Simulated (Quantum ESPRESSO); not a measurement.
# 1T-SnS2, 1 layer, rectangular cell: a series in strain along the second axis, part 3 of 7

What law, if any, do the results for 1T-SnS2, 1 layer, rectangular cell follow against strain along the second axis?

Quantum ESPRESSO 7.5; plane-wave DFT, PBE, GBRV ultrasoft pseudopotentials.

So far. Step 2 (Relaxing cell and ions of the reference):  The last row is no step: it is a fresh SCF in the final cell with a new plane-wave basis, +9 meV from the row before. Step 3 (Relaxing the ions, -4 %): The relaxation lowers the energy by 3 meV an atom.

### 4. Ground state, -4 %

The self-consistent run of this member.

File m0.scf.in:

```
&control
  prefix = 'm0.scf'
  outdir = './out'
  pseudo_dir = './pseudo'
  calculation = 'scf'
  tprnfor = .true.
/
&system
  ibrav = 0
  nat = 6
  ntyp = 2
  ecutwfc = 40
  ecutrho = 200
  occupations = 'smearing'
  smearing = 'fd'
  degauss = 0.002
  nbnd = 30
/
&electrons
  conv_thr = 1e-09
  mixing_beta = 0.4
  electron_maxstep = 120
  mixing_mode = 'plain'
/
ATOMIC_SPECIES
  S   32.0600  s_pbe_v1.4.uspp.F.UPF
  Sn  118.7100  sn_pbe_v1.4.uspp.F.UPF
CELL_PARAMETERS angstrom
  3.67907694100000 0.00000000000000 0.00000000000000
  0.00000000000000 6.11729419008000 0.00000000000000
  0.00000000000000 0.00000000000000 16.81516684300000
ATOMIC_POSITIONS crystal
  S   0.500000000000 0.165285683400 0.410113513600
  S   0.000000000100 0.665285644900 0.410113504500
  Sn  0.000000000000 0.000000000000 0.500000000000
  Sn  0.500000000000 0.500000000000 0.500000000000
  S   0.000000000000 0.334714355100 0.589886495500
  S   0.500000000000 0.834714316600 0.589886486400
K_POINTS automatic
  8 4 1 0 0 0
```

On the command line:

```bash
$ OMP_NUM_THREADS=1 mpirun -n 4 pw.x -nk 2 -in m0.scf.in > m0.scf.out
```

What it wrote:

```text
[banner, memory and clock lines left out]
Program PWSCF v.7.5 starts
[citation notice left out]

[...]
Message from routine setup:
[...]
bravais-lattice index     =            0
     lattice parameter (alat)  =       6.9524  a.u.
     unit-cell volume          =    2553.8537 (a.u.)^3
     number of atoms/cell      =            6
     number of atomic types    =            2
     number of electrons       =        52.00
     number of Kohn-Sham states=           30
     kinetic-energy cutoff     =      40.0000  Ry
     charge density cutoff     =     200.0000  Ry
     scf convergence threshold =      1.0E-09
     mixing beta               =       0.4000
     number of iterations used =            8  plain     mixing
     Exchange-correlation=  SLA  PW   PBX  PBC
                           (   1   4   3   4   0   0   0)

[...]
PseudoPot. # 1 for S  read from file:
     ./pseudo/s_pbe_v1.4.uspp.F.UPF
     Pseudo is Ultrasoft + core correction, Zval =  6.0
     Generated by new atomic code, or converted to UPF format
     Using radial grid of  907 points,  6 beta functions with:
                l(1) =   0
                l(2) =   0
                l(3) =   1
                l(4) =   1
                l(5) =   2
                l(6) =   2
     Q(r) pseudized with  8 coefficients,  rinner =    1.300   1.300   1.300
                                                       1.300   1.300

     PseudoPot. # 2 for Sn read from file:
     ./pseudo/sn_pbe_v1.4.uspp.F.UPF
     Pseudo is Ultrasoft + core correction, Zval = 14.0
     Generated by new atomic code, or converted to UPF format
     Using radial grid of  891 points,  6 beta functions with:
                l(1) =   0
                l(2) =   0
                l(3) =   1
                l(4) =   1
                l(5) =   2
                l(6) =   2
     Q(r) pseudized with  8 coefficients,  rinner =    1.350   1.350   1.350
                                                       1.350   1.350

     atomic species   valence    mass     pseudopotential
     S                 6.00    32.06000     S ( 1.00)
     Sn               14.00   118.71000     Sn( 1.00)

      4 Sym. Ops., with inversion, found

[...]
number of k points=    15  Fermi-Dirac smearing, width (Ry)=  0.0020
[...]
Dense  grid:   122029 G-vectors     FFT dimensions: (  32,  54, 144)

     Smooth grid:    87171 G-vectors     FFT dimensions: (  27,  48, 128)

     Initial potential from superposition of free atoms

     starting charge      49.9998, renormalised to      52.0000

     negative rho (up, down):  2.787E-04 0.000E+00
     Starting wfcs are   34 randomized atomic wfcs

     per-process dynamical memory:    69.2 Mb

     Self-consistent Calculation

     iteration #  1     ecut=    40.00 Ry     beta= 0.40
     Davidson diagonalization with overlap
     ethr =  1.00E-02,  avg # of iterations =  3.0

     negative rho (up, down):  9.461E-06 0.000E+00

     total energy              =    -414.79727754 Ry
     estimated scf accuracy    <       1.06142085 Ry

     iteration #  2     ecut=    40.00 Ry     beta= 0.40
[...]
negative rho (up, down):  5.782E-07 0.000E+00

[...]
total energy              =    -415.00144753 Ry
     estimated scf accuracy    <       0.17250604 Ry

     iteration #  3     ecut=    40.00 Ry     beta= 0.40
[...]
negative rho (up, down):  1.634E-06 0.000E+00

[...]
total energy              =    -415.02137233 Ry
     estimated scf accuracy    <       0.01911147 Ry

     iteration #  4     ecut=    40.00 Ry     beta= 0.40
[...]
negative rho (up, down):  3.718E-05 0.000E+00

[...]
total energy              =    -415.02424732 Ry
     estimated scf accuracy    <       0.00481454 Ry

     iteration #  5     ecut=    40.00 Ry     beta= 0.40
[...]
negative rho (up, down):  5.067E-05 0.000E+00

[...]
total energy              =    -415.02507697 Ry
     estimated scf accuracy    <       0.00314049 Ry

     iteration #  6     ecut=    40.00 Ry     beta= 0.40
[...]
negative rho (up, down):  6.242E-05 0.000E+00

[...]
total energy              =    -415.02547982 Ry
     estimated scf accuracy    <       0.00012411 Ry

[...]
iteration # 10     ecut=    40.00 Ry     beta= 0.40
[...]
negative rho (up, down):  7.188E-05 0.000E+00

[...]
total energy              =    -415.02557363 Ry
     estimated scf accuracy    <       0.00000071 Ry

     iteration # 11     ecut=    40.00 Ry     beta= 0.40
[...]
negative rho (up, down):  7.264E-05 0.000E+00

[...]
total energy              =    -415.02557351 Ry
     estimated scf accuracy    <       0.00000026 Ry

     iteration # 12     ecut=    40.00 Ry     beta= 0.40
[...]
negative rho (up, down):  7.309E-05 0.000E+00

[...]
total energy              =    -415.02557361 Ry
     estimated scf accuracy    <       0.00000004 Ry

     iteration # 13     ecut=    40.00 Ry     beta= 0.40
[...]
negative rho (up, down):  7.378E-05 0.000E+00

[...]
End of self-consistent calculation

          k = 0.0000 0.0000 0.0000 ( 10865 PWs)   bands (ev):

   -22.8864 -22.8216 -22.8010 -22.7858 -22.7670 -22.7563 -22.7361 -22.7246
   -22.6944 -22.6935 -15.5794 -13.8426 -13.5665 -12.9739  -8.6719  -7.1271
    -6.4567  -4.3943  -4.1061  -3.0907  -2.6228  -2.4540  -2.4278  -2.2367
    -2.0753  -1.8874  -0.6260   0.6311   2.0176   2.5185

          k = 0.0000 0.1504 0.0000 ( 10867 PWs)   bands (ev):

   -22.8721 -22.8096 -22.8087 -22.7800 -22.7687 -22.7510 -22.7437 -22.7251
   -22.7045 -22.7040 -15.3924 -14.0896 -13.6970 -12.9950  -8.1776  -7.1282
    -6.0516  -4.1964  -4.1432  -3.3554  -2.9916  -2.9260  -2.6276  -2.6119
    -2.3489  -2.0187  -0.2805   1.0847   2.5540   2.6756

[...]
the Fermi energy is    -1.2056 ev

!    total energy              =    -415.02557362 Ry
     estimated scf accuracy    <          4.7E-10 Ry
     smearing contrib. (-TS)   =      -0.00000000 Ry
     internal energy E=F+TS    =    -415.02557362 Ry

     The total energy is F=E-TS. E is the sum of the following terms:
     one-electron contribution =   -1411.41987304 Ry
     hartree contribution      =     719.86308321 Ry
     xc contribution           =    -119.96038394 Ry
     ewald contribution        =     396.49160016 Ry

     convergence has been achieved in  13 iterations

     negative rho (up, down):  7.378E-05 0.000E+00

     Forces acting on atoms (cartesian axes, Ry/au):

     atom    1 type  1   force =     0.00000000   -0.00017877    0.00012492
     atom    2 type  1   force =     0.00000000   -0.00017842    0.00012460
     atom    3 type  2   force =     0.00000000    0.00000000    0.00000000
     atom    4 type  2   force =     0.00000000    0.00000000    0.00000000
     atom    5 type  1   force =    -0.00000000    0.00017842   -0.00012460
     atom    6 type  1   force =     0.00000000    0.00017877   -0.00012492

     Total force =     0.000436     Total SCF correction =     0.000061
     SCF correction compared to forces is large: reduce conv_thr to get better values

[...]
```

It took 44 s on 4 MPI ranks of Arm Neoverse V1, shared host; peak memory 0.76 GiB.

Numbers from this step:

| Quantity | Value |
| --- | --- |
| free energy | -5646.7106 eV |
| Fermi energy | -1.206 eV |
| valence top, on the run's zero | -1.887 eV |
| conduction bottom, on the run's zero | -0.6260 eV |
| gap by band count | 1.261 eV |

### 5. Potential by pp.x, -4 %

plot_num = 11 writes the bare and Hartree potential, from which vacuum levels or, in a crystal, the mean potential are read.

File m0.pot.in:

```
&inputpp
  prefix = 'm0.scf'
  outdir = './out'
  filplot = 'm0.pot.dat'
  plot_num = 11
/
```

On the command line:

```bash
$ OMP_NUM_THREADS=1 mpirun -n 4 pp.x -in m0.pot.in > m0.pot.out
```

What it wrote:

```text
[banner, memory and clock lines left out]
Program POST-PROC v.7.5 starts

          URL

     ./out/m0.scf.save/

     IMPORTANT: XC functional enforced from input :
     Exchange-correlation= PBE
                           (   1   4   3   4   0   0   0)
     Any further DFT definition will be discarded
     Please, verify this is what you really want

     negative rho (up, down):  7.378E-05 0.000E+00

     Calling punch_plot, plot_num =  11
     Writing data to file  m0.pot.dat
     Message from routine chdens:
     namelist plot not found or invalid, exiting
```

Run time: 1.1 s. Hardware: 4 MPI ranks; peak memory 0.13 GiB; 4.3 s of CPU time.

Read from the output:

| Item | Value |
| --- | --- |
| slope of the potential above | 7.17e-5 eV/Å |
| upper vacuum line continued to the top atoms, over the valence top | 6.578 eV |
| slope of the potential below | -5.22e-5 eV/Å |
| lower vacuum line continued to the bottom atoms, over the valence top | 6.578 eV |
| vacuum level at the upper face over the valence top of the mesh | 6.578 eV |
| vacuum level at the lower face over the valence top of the mesh | 6.578 eV |

Electrostatic potential energy of an electron; zero at the highest filled level of the SCF mesh. Table of potential energy, planar mean by z:

z (Å), potential energy, planar mean (eV) and a bar from the least value:
```
      0.0        6.6 ##############################
      0.5        6.6 ##############################
      1.0        6.6 ##############################
      1.5        6.6 ##############################
      2.0        6.6 ##############################
      2.5        6.6 ##############################
      3.0        6.6 ##############################
      3.5        6.6 ##############################
      4.0        6.6 ##############################
      4.5        6.6 ##############################
      5.0        6.5 ##############################
      5.5        6.1 #############################
      6.0        4.1 ##########################
      6.5       -3.6 ##############
      7.0       -8.9 ######
      7.5       -4.6 ############
      8.0       -9.4 #####
      8.5      -12.6 
      9.0       -6.8 #########
      9.5       -6.1 ##########
     10.0       -8.4 ######
     10.5        0.2 ####################
     11.0        5.2 ############################
     11.5        6.3 ##############################
     12.0        6.5 ##############################
     12.5        6.6 ##############################
     13.0        6.6 ##############################
     13.5        6.6 ##############################
     14.0        6.6 ##############################
     14.5        6.6 ##############################
     15.0        6.6 ##############################
     15.5        6.6 ##############################
     16.0        6.6 ##############################
     16.5        6.6 ##############################
```

(Part 3 of 7 ends here.)

[Logs are printed without paths, hosts, clocks, repeated set-up lines and the standing remarks that a program may print on its own settings, such as how far it seeks lower states.]

[Hosts, paths, dates, database ids (printed as entryN), source tags and the programs' standing remarks are cut or masked in the printed files.]

[Maps of the electrostatic potential energy from the unnamed code leave out the sawtooth potential of an applied field or a dipole correction, so their vacuum need not be flat; planar profiles and work functions include it.]
